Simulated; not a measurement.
# linear Li chain: one bond drawn out

Aim: how does the conductance of a linear Li chain fall as one bond is opened?

Main program and level: unnamed code; DFT revPBE, plane waves, PAW; relaxation of a chain's period, in the first sound run; inputs show where later runs differ.

### Step 1. Starting point

The cell holds 1 atom: 1 Li. Its edges and angles: a = 7.500 Å, b = 7.500 Å, c = 2.381 Å, α = 90.0°, β = 90.0°, γ = 90.0°. Vacuum lies along a and b. The structure's axis is c.

### Step 2. Relaxation of atoms and period

Band widths follow the bond lengths, so the chain is relaxed first. The atoms and the third cell vector are free; the box across stays fixed as vacuum. Moments are seeded so that a magnetic state can form if it lies lower. A Fermi-Dirac smearing is set since the result may be a metal. The pressure printed is a third of the stress's trace over the whole box, vacuum included; only the stress along the axis is relaxed.

input.yaml reads:

```yaml
crystal:
  lattice:
    - [7.5, 0.0, 0.0]
    - [0.0, 7.5, 0.0]
    - [0.0, 0.0, 2.3808]
  atoms:
    - { symbol: Li, position: [0.5, 0.5, 0.0], spin: 0.5 }
magnetization:
  spin_polarized: true
kpoints:
  mp_grid: { grid: [1, 1, 34] }
scf:
  occupations: { method: fermi_dirac, width: 0.05 }
hamiltonian:
  xc: revpbe
relax:
  cell: { fix: [a, b, alpha, beta, gamma] }
  max_steps: 60
```

Command:

```
$ dft run input.yaml --threads 4 --pin off --max-ram 8192MiB --backend cpu --events-out ev --progress --plain --runs-dir out
```

Numbers of over 12 decimals in the logs are rounded to 6 here.

Log:

```text
Engine: dft, x86_64-unknown-linux-gnu
Pseudopotentials: kind: paw
Pseudopotential: Li, paw, valence charge 3, recommended cutoff 420 eV (normal), Li.paw
Functional definition: revPBE
  parameter kappa = 1.245
  parameter beta = 0.066725
  exchange = pbe_x(kappa = kappa, mu = beta*pi^2/3)
  correlation = pbe_c(beta = beta)
Crystal: 1 atoms, lattice volume = 133.920 Å³
Basis set: ecut = 420 eV, 2599 PW (Γ), exchange–correlation on 108×108×32 points (8 copies of the dense FFT grid, shifted against one another)
Bands: 6, of which v1, the nominal top of the filled ones, is band 2 counted from 1 (1 counted from 0)
Symmetry: 16 space group operations
Space group: P4/mmm (ITA 123), of the structure as read, at distance tolerance 5.1e-5 Å
Magnetic group: BNS 123.339 (UNI 999), of the structure as read, at distance tolerance 5.1e-5 Å
k-points: 18 of 34
Non-local potential: Li, projectors of the file, l = 0: 3, l = 1: 2, l = 2: 1
PAW form: soft (Blöchl's): semilocal exchange-correlation on the pseudo side does not see the compensation charge
PAW one-centre angular grid: Li, 110 points (default); XC on 64 Gauss nodes
Initial density: superposition of atomic densities (neutral atoms: chi_scale 0, normalization atom)
Starting moments: Σ|m| = 0.5 μB on 1 of 1 site
Initial wavefunctions: pseudopotential atomic-orbital guess
Functional: x = revpbe(κ = 1.245, μ = 0.219515), c = pbe(β = 0.066725)
iter 1 solved again at ethr=1.53e-3 eV; its pass at ethr=3.10e-3 eV (dr2=4.58e-2 eV) is discarded
SCF iter   1: F=—  HF=-203.912561 eV  |F-HF|=—  |Δ(HF+E_count)|=         —  Δρ=1.92e-2 (↑1.87e-2 ↓1.92e-2)  dr2=4.63e-2  dr2_m=4.40e-1  M=0.085 μB ∫|m|=0.086 μB  β_m=0.30  ethr=1.53e-3  ⟨swp⟩=1.0  Hψ=2280  notcnv=0
preconditioner: auto → LDOS  [metal: Δε(μ)=0.087 eV  Ē_g=4.779 eV  σ=0.050 eV  W_gap=0.41  n_scr=8 (ndim 8)  ℏωp=3.2 eV  f_vac=0.288  D(μ)=0.55/eV (n_scr^D=4)]
spin=Collinear: LDOS preconditioning applied to the charge; magnetization (m = ρ↑ − ρ↓) channel mixes plain (no charge-response kernel on spin).
SCF iter   2: F=—  HF=-204.010317 eV  |F-HF|=—  |Δ(HF+E_count)|=   9.78e-2  Δρ=1.37e-2 (↑1.32e-2 ↓1.37e-2)  dr2=3.09e-2  dr2_m=2.20e-1  M=0.068 μB ∫|m|=0.069 μB  β_m=0.30  ethr=1.53e-3  ⟨swp⟩=2.0  Hψ=300  notcnv=0
SCF iter   3: F=—  HF=-204.055708 eV  |F-HF|=—  |Δ(HF+E_count)|=   4.54e-2  Δρ=9.55e-3 (↑9.55e-3 ↓9.43e-3)  dr2=6.76e-4  dr2_m=1.10e-1  M=0.052 μB ∫|m|=0.053 μB  β_m=0.30  ethr=1.03e-3  ⟨swp⟩=2.4  Hψ=408  notcnv=0
SCF iter   4: F=—  HF=-204.082607 eV  |F-HF|=—  |Δ(HF+E_count)|=   2.69e-2  Δρ=6.75e-3 (↑6.75e-3 ↓6.70e-3)  dr2=3.84e-4  dr2_m=5.54e-2  M=0.041 μB ∫|m|=0.042 μB  β_m=0.30  ethr=2.25e-5  ⟨swp⟩=2.0  Hψ=430  notcnv=0
SCF iter   5: F=—  HF=-204.098116 eV  |F-HF|=—  |Δ(HF+E_count)|=   1.55e-2  Δρ=4.79e-3 (↑4.73e-3 ↓4.79e-3)  dr2=9.89e-6  dr2_m=2.79e-2  M=0.031 μB ∫|m|=0.031 μB  β_m=0.30  ethr=1.28e-5  ⟨swp⟩=3.2  Hψ=464  notcnv=0
SCF iter   6: F=—  HF=-204.105000 eV  |F-HF|=—  |Δ(HF+E_count)|=   6.88e-3  Δρ=3.40e-3 (↑3.36e-3 ↓3.40e-3)  dr2=3.06e-6  dr2_m=1.40e-2  M=0.024 μB ∫|m|=0.025 μB  β_m=0.30  ethr=3.30e-7  ⟨swp⟩=2.0  Hψ=370  notcnv=0
SCF iter   7: F=—  HF=-204.108596 eV  |F-HF|=—  |Δ(HF+E_count)|=   3.60e-3  Δρ=2.40e-3 (↑2.40e-3 ↓2.40e-3)  dr2=4.77e-7  dr2_m=7.08e-3  M=0.019 μB ∫|m|=0.019 μB  β_m=0.30  ethr=1.02e-7  ⟨swp⟩=2.0  Hψ=386  notcnv=0
Mixer restart at iter 7: flushing history
spin-set hold released at iteration 7 (site moments contracting): the magnetisation degrees of freedom join the quasi-Newton model from the next iteration; the mixer history was flushed
SCF iter   8: F=—  HF=-204.110474 eV  |F-HF|=—  |Δ(HF+E_count)|=   1.88e-3  Δρ=1.71e-3 (↑1.71e-3 ↓1.71e-3)  dr2=1.95e-7  dr2_m=3.58e-3  M=0.015 μB ∫|m|=0.016 μB  β_m=0.65  ethr=1.59e-8  ⟨swp⟩=2.0  Hψ=274  notcnv=0
SCF iter   9: F=—  HF=-204.112640 eV  |F-HF|=—  |Δ(HF+E_count)|=   2.17e-3  Δρ=5.78e-5 (↑5.78e-5 ↓5.76e-5)  dr2=1.10e-9  dr2_m=4.09e-6  M=0.003 μB ∫|m|=0.004 μB  β_m=0.82  ethr=6.52e-9  ⟨swp⟩=3.0  Hψ=367  notcnv=0
SCF iter  10: F=—  HF=-204.112685 eV  |F-HF|=—  |Δ(HF+E_count)|=   4.43e-5  Δρ=2.85e-5 (↑2.85e-5 ↓2.79e-5)  dr2=3.04e-9  dr2_m=9.75e-7  M=0.002 μB ∫|m|=0.002 μB  β_m=0.91  ethr=3.66e-11  ⟨swp⟩=4.4  Hψ=500  notcnv=0
SCF iter  11: F=—  HF=-204.112694 eV  |F-HF|=—  |Δ(HF+E_count)|=   9.51e-6  Δρ=4.50e-6 (↑4.50e-6 ↓4.46e-6)  dr2=9.12e-11  dr2_m=2.45e-8  M=0.000 μB ∫|m|=0.000 μB  β_m=0.96  ethr=3.66e-11  ⟨swp⟩=4.5  Hψ=510  notcnv=0
SCF iter  12: F=—  HF=-204.112694 eV  |F-HF|=—  |Δ(HF+E_count)|=   2.50e-7  Δρ=1.76e-7 (↑1.73e-7 ↓1.76e-7)  dr2=1.86e-12  dr2_m=3.58e-11  M=0.000 μB ∫|m|=0.000 μB  β_m=0.98  ethr=3.04e-12  ⟨swp⟩=3.8  Hψ=464  notcnv=0
SCF iter  13: F=-204.112694 eV  HF=-204.112694 eV  |F-HF|=2.65e-11  |Δ(HF+E_count)|=  8.34e-10  Δρ=3.60e-8 (↑3.32e-8 ↓3.60e-8)  dr2=4.59e-13  dr2_m=1.38e-12  M=-0.000 μB ∫|m|=0.000 μB  ethr=1.00e-12  ⟨swp⟩=2.4  Hψ=397  notcnv=0
WARN: the starting moments were not kept: the SCF closed with an absolute magnetisation of 1.6e-6 μB, where they sum to 0.5 μB in size (1 site). That is at most 0.1 of that sum. Measured as dr2_m measures the in/out step, that magnetisation stands 2.2e-13 eV from none, at or under the dr2_threshold of 1.0e-7 eV: it is no larger than a step whose dr2_m would equal this threshold. The system may hold no moment; this SC [...]
SCF 1 converged in 13 iterations: F = -204.112694 eV  dr2 = 4.59e-13
  greatest PAW one-centre occupation: 0.999 electrons in one spin orbital (limit 2), on the Li atom at site 0 (counted from 0), in its partial waves of l = 0
relax step   1: F+E_penalty+E_count = -204.11269433 eV  Δ(F+E_penalty+E_count) = +0.000e0 eV  max|allowed force component| = 0.000e0 eV/Å  Δτ_max = 0.0000 Å  P = +0.693 GPa  Ω = 133.920 Å³  fix = [a, b, alpha, beta, gamma]  reactions: a -0.303, b -0.303 GPa  (13 SCF iters, dr2 threshold 1.00e-7 eV, accepted)
Crystal: 1 atoms, lattice volume = 140.449 Å³
Basis set: ecut = 420 eV, 2745 PW (Γ), exchange–correlation on 108×108×32 points (8 copies of the dense FFT grid, shifted against one another)
Initial density: handed on by an earlier stage of this run
Starting moments: Σ|m| = 0.5 μB on 1 of 1 site; this step starts from the density that it was given
Initial wavefunctions: those handed on with the density
iter 1 solved again at ethr=1.13e-5 eV; its pass at ethr=3.10e-3 eV (dr2=3.40e-4 eV) is discarded
SCF iter   1: F=—  HF=-204.204307 eV  |F-HF|=—  |Δ(HF+E_count)|=         —  Δρ=8.22e-4 (↑7.84e-4 ↓8.22e-4)  dr2=3.40e-4  dr2_m=8.08e-4  M=-0.005 μB ∫|m|=0.005 μB  β_m=0.30  ethr=1.13e-5  ⟨swp⟩=1.1  Hψ=2191  notcnv=0
[...]
relax step   7: F+E_penalty+E_count = -204.36381647 eV  Δ(F+E_penalty+E_count) = -1.951e-3 eV  max|allowed force component| = 0.000e0 eV/Å  Δτ_max = 0.0000 Å  P = -0.178 GPa  Ω = 170.280 Å³  energy of the carried Pulay correction = -4.831e-5 eV  fix = [a, b, alpha, beta, gamma]  reactions: a -0.281, b -0.281 GPa  (7 SCF iters, dr2 threshold 6.84e-8 eV, accepted)
[...]
relax step   8: F+E_penalty+E_count = -204.36386757 eV  Δ(F+E_penalty+E_count) = -5.110e-5 eV  max|allowed force component| = 0.000e0 eV/Å  Δτ_max = 0.0000 Å  P = -0.187 GPa  Ω = 170.894 Å³  energy of the carried Pulay correction = -4.911e-5 eV  fix = [a, b, alpha, beta, gamma]  reactions: a -0.280, b -0.280 GPa  (7 SCF iters, accepted)
Basis set: ecut = 420 eV, 3347 PW (Γ), exchange–correlation on 108×108×48 points (8 copies of the dense FFT grid, shifted against one another)
Initial wavefunctions: pseudopotential atomic-orbital guess (no wavefunctions were taken with the density)
iter 1 solved again at ethr=3.52e-6 eV; its pass at ethr=3.10e-3 eV (dr2=1.06e-4 eV) is discarded
SCF iter   1: F=—  HF=-204.358432 eV  |F-HF|=—  |Δ(HF+E_count)|=         —  Δρ=1.45e-4 (↑1.45e-4 ↓1.45e-4)  dr2=9.39e-5  dr2_m=3.84e-13  M=-0.000 μB ∫|m|=0.000 μB  β_m=0.30  ethr=3.52e-6  ⟨swp⟩=1.9  Hψ=2308  notcnv=0
preconditioner: auto → none  [insulator: Δε(μ)=0.170 eV  Ē_g=3.901 eV  σ=0.050 eV  W_gap=0.69  n_scr=8 (ndim 8)  ℏωp=2.8 eV  f_vac=0.308  D(μ)=0.65/eV (n_scr^D=0)  ε∞_Penn≈1.5]
SCF iter   2: F=—  HF=-204.361084 eV  |F-HF|=—  |Δ(HF+E_count)|=   2.65e-3  Δρ=9.88e-5 (↑9.88e-5 ↓9.88e-5)  dr2=6.43e-6  dr2_m=2.90e-13  M=-0.000 μB ∫|m|=0.000 μB  β_m=0.34  ethr=3.13e-6  ⟨swp⟩=2.1  Hψ=374  notcnv=0
SCF iter   3: F=—  HF=-204.363703 eV  |F-HF|=—  |Δ(HF+E_count)|=   2.62e-3  Δρ=5.84e-5 (↑5.84e-5 ↓5.84e-5)  dr2=7.71e-6  dr2_m=1.89e-13  M=-0.000 μB ∫|m|=0.000 μB  β_m=0.67  ethr=2.14e-7  ⟨swp⟩=3.4  Hψ=420  notcnv=0
SCF iter   4: F=—  HF=-204.365690 eV  |F-HF|=—  |Δ(HF+E_count)|=   1.99e-3  Δρ=2.22e-5 (↑2.22e-5 ↓2.22e-5)  dr2=5.72e-6  dr2_m=7.75e-14  M=-0.000 μB ∫|m|=0.000 μB  β_m=0.84  ethr=2.14e-7  ⟨swp⟩=3.5  Hψ=432  notcnv=0
SCF iter   5: F=—  HF=-204.366147 eV  |F-HF|=—  |Δ(HF+E_count)|=   4.57e-4  Δρ=4.74e-6 (↑4.74e-6 ↓4.74e-6)  dr2=2.46e-7  dr2_m=1.21e-14  M=-0.000 μB ∫|m|=0.000 μB  β_m=0.92  ethr=1.91e-7  ⟨swp⟩=2.3  Hψ=338  notcnv=0
SCF iter   6: F=—  HF=-204.366171 eV  |F-HF|=—  |Δ(HF+E_count)|=   2.40e-5  Δρ=6.83e-7 (↑6.83e-7 ↓6.82e-7)  dr2=9.75e-9  dr2_m=3.40e-15  M=-0.000 μB ∫|m|=0.000 μB  β_m=0.96  ethr=8.19e-9  ⟨swp⟩=2.2  Hψ=332  notcnv=0
SCF iter   7: F=—  HF=-204.366172 eV  |F-HF|=—  |Δ(HF+E_count)|=   3.82e-7  Δρ=7.79e-8 (↑7.79e-8 ↓7.73e-8)  dr2=2.50e-10  dr2_m=5.55e-16  M=-0.000 μB ∫|m|=0.000 μB  β_m=0.96  ethr=3.25e-10  ⟨swp⟩=2.0  Hψ=252  notcnv=0
SCF iter   8: F=—  HF=-204.366264 eV  |F-HF|=—  |Δ(HF+E_count)|=   9.21e-5  Δρ=8.21e-7 (↑8.21e-7 ↓8.21e-7)  dr2=1.47e-8  dr2_m=1.55e-16  M=-0.000 μB ∫|m|=0.000 μB  β_m=0.96  ethr=8.34e-12  ⟨swp⟩=4.6  Hψ=522  notcnv=0
SCF iter   9: F=—  HF=-204.366264 eV  |F-HF|=—  |Δ(HF+E_count)|=   9.13e-8  Δρ=7.70e-7 (↑7.70e-7 ↓7.70e-7)  dr2=1.33e-8  dr2_m=1.40e-16  M=-0.000 μB ∫|m|=0.000 μB  β_m=0.98  ethr=8.34e-12  ⟨swp⟩=1.7  Hψ=240  notcnv=0
SCF iter  10: F=—  HF=-204.366264 eV  |F-HF|=—  |Δ(HF+E_count)|=   3.97e-7  Δρ=4.67e-7 (↑4.67e-7 ↓4.67e-7)  dr2=5.12e-9  dr2_m=1.11e-16  M=-0.000 μB ∫|m|=0.000 μB  β_m=0.99  ethr=8.34e-12  ⟨swp⟩=3.2  Hψ=300  notcnv=0
SCF iter  11: F=—  HF=-204.366265 eV  |F-HF|=—  |Δ(HF+E_count)|=   2.01e-7  Δρ=1.46e-7 (↑1.46e-7 ↓1.46e-7)  dr2=5.29e-10  dr2_m=3.02e-17  M=-0.000 μB ∫|m|=0.000 μB  β_m=0.99  ethr=8.34e-12  ⟨swp⟩=3.3  Hψ=300  notcnv=0
SCF iter  12: F=—  HF=-204.366265 eV  |F-HF|=—  |Δ(HF+E_count)|=   1.93e-8  Δρ=3.66e-8 (↑3.65e-8 ↓3.66e-8)  dr2=3.14e-11  dr2_m=5.73e-18  M=-0.000 μB ∫|m|=0.000 μB  β_m=1.00  ethr=8.34e-12  ⟨swp⟩=2.1  Hψ=254  notcnv=0
SCF iter  13: F=-204.366265 eV  HF=-204.366265 eV  |F-HF|=6.89e-11  |Δ(HF+E_count)|=   1.22e-9  Δρ=9.13e-9 (↑9.09e-9 ↓9.13e-9)  dr2=1.82e-12  dr2_m=1.11e-18  M=-0.000 μB ∫|m|=0.000 μB  ethr=1.00e-12  ⟨swp⟩=4.9  Hψ=530  notcnv=0
the starting moments were not kept: the SCF closed with an absolute magnetisation of 3.9e-9 μB, where they sum to 0.5 μB in size (1 site). That is at most 0.1 of that sum. Measured as dr2_m measures the in/out step, that magnetisation stands 1.2e-18 eV from none, at or under the dr2_threshold of 1.0e-11 eV: it is no larger than a step whose dr2_m would equal this threshold.
SCF 9 converged in 13 iterations: F = -204.366265 eV  dr2 = 1.82e-12
  greatest PAW one-centre occupation: 1.000 electrons in one spin orbital (limit 2), on the Li atom at site 0 (counted from 0), in its partial waves of l = 0
relax step   9: F+E_penalty+E_count = -204.36626462 eV  Δ(F+E_penalty+E_count) = -2.397e-3 eV  max|allowed force component| = 0.000e0 eV/Å  Δτ_max = 0.0000 Å  P = -0.169 GPa  Ω = 170.894 Å³  fix = [a, b, alpha, beta, gamma]  reactions: a -0.276, b -0.276 GPa  stress off target by 4.62e-2 GPa on what of the cell is left free  SCF on the basis re-selected at this cell (its energy is not comparable with the rows above)  (13 SCF iters)
basis re-selected at this cell: Δ(F+E_penalty+E_count) = -2.397e-3 eV, ΔP = +0.018 GPa vs the last step (what re-selecting the basis moved, of the pressure what is left beyond the Pulay correction that the steps carried, after the strain that the cell walked since its last selection, with what the two solves' SCF thresholds leave and, on support functions, any second-order correction that the steps lacked; it is no measure of the basis error at this ecutwfc). The dense FFT grid was sized anew with the basis: this SCF ran on 54×54×24 points, the steps before it on 54×54×16, so part of this shift can come from that change (see relax.cell in the input reference). [rest of the remark cut]
SCF converged after 13 iterations
Magnetization: -0.0000 μB (1.5000 up, 1.5000 down)
Absolute magnetization: 0.0000 μB (∫|ρ↑−ρ↓|, with the PAW one-centre terms)
Spin contamination: 0.0000 ħ² per cell (⟨S²⟩ above its minimum at these occupations)
Per-site moments (μB) at R_I (Å): [(-1.4010490325101621e-9, 1.253224)]
Free energy (F): -204.366265 eV
Harris-Foulkes:  -204.366265 eV  (|F-HF|=6.89e-11)
Internal energy: -204.360699 eV  (E = F + TS)
E sigma→0 (E₀):  -204.363482 eV
Entropy (-TS):   -0.005566 eV (-5.566 meV/atom)
Fermi energy:    -2.741992 eV
--- Per-component energies (eV) ---
  E_band       = -104.947348
  E_kinetic    = 19.485953
  E_local      = -208.713868  (includes V_loc(G=0)·N_el)
  E_nonlocal   = -33.335619
  E_hartree    = 70.609801
  E_xc         = -8.698663
  E_vxc        = -11.023840  (∫ρ·V_xc dr)
  E_paw        = -21.407301  (= ΣΔE_a)
  E_vpaw       = -12.579600  (= ΣTr[D̂ρ^β])
  E_aug_tail   = 0.000011  (compensation charges beyond the density's cutoff)
  E_ewald      = -22.301012
  E_smearing   = -0.005566  (= −TS)
  E_closure    = 0.000000  (closes the sum)
  Σ components = -204.366265   (vs F -204.366265, Δ=0.00e0)
--- Forces (eV/Å), atoms counted from 1 ---
  atom   1  Li     0.00000000     0.00000000     0.00000000
  max |Σ_I F_I| component: 4.73e-30 eV/Å
--- Stress (GPa, compression-positive) ---
       -0.276212       0.000000       0.000000
        0.000000      -0.276212       0.000000
        0.000000       0.000000       0.046168
  P = ⅓ Tr σ = -0.1688 GPa (-1.688 kbar)
--- Relaxed structure (8 steps of the walk, 8 accepted, 1 SCFs on fresh bases) ---
  F+E_penalty+E_count = -204.36626462 eV   max|allowed force component| = 0.000e0 eV/Å   (the final SCF, on the basis selected at the relaxed cell)
  cell:  # Å, volume = 170.8941 Å³
    - [7.5, 0.0, 0.0]
    - [0.0, 7.5, 0.0]
    - [0.0, 0.0, 3.038118]
  atoms:
    - { symbol: Li, position: [0.5, 0.5, 0.0] }
```

Elapsed: 8.5 s, on 4 threads of AMD EPYC 7R43, shared host; peak memory 0.43 GiB; 24 s of CPU time.

Step by step:

```
step  energy less that of the first step (eV)  largest force component (eV/Å)  pressure (GPa)  volume (Å³)
   1                                   0.0000                          0.0000            0.69       133.92
   2                                  -0.0940                          0.0000            0.45       140.45
   3                                  -0.1612                          0.0000            0.26       146.98
   4                                  -0.2073                          0.0000            0.10       153.58
   5                                  -0.2357                          0.0000           -0.03       160.27
   6                                  -0.2492                          0.0000           -0.13       166.97
   7                                  -0.2511                          0.0000           -0.18       170.28
   8                                  -0.2512                          0.0000           -0.19       170.89
  9*                                  -0.2536                          0.0000           -0.17       170.89
```

Relaxation steps marked * repeat the geometry before them on a plane-wave basis chosen anew for their cell, so energy and pressure can jump there.

```
cell as run  before  after   change
      c (Å)   2.381  3.038  +27.6 %
```

The relaxed structure:

```xyz
1
Lattice="7.5000 0.0000 0.0000 0.0000 7.5000 0.0000 0.0000 0.0000 3.0381" Properties=species:S:1:pos:R:3
Li    3.7500    3.7500    0.0000
```

Numbers from this step:

```yaml
energy_at_zero_smearing: -204.3635 eV
cell_length_along_the_wire: 3.038 Å
```

The cell's length comes to 3.038 Å with no moment. That is +28 % against the start, more than a small adjustment.

The cell grew by 27.6 % in its periodic edges.

(Part 1 of 4 ends here.)

[Logs are printed without paths, hosts, clocks, repeated set-up lines and the standing remarks that a program may print on its own settings, such as how far it seeks lower states.]

[Hosts, paths, dates, database ids (printed as entryN), source tags and the programs' standing remarks are cut or masked in the printed files.]
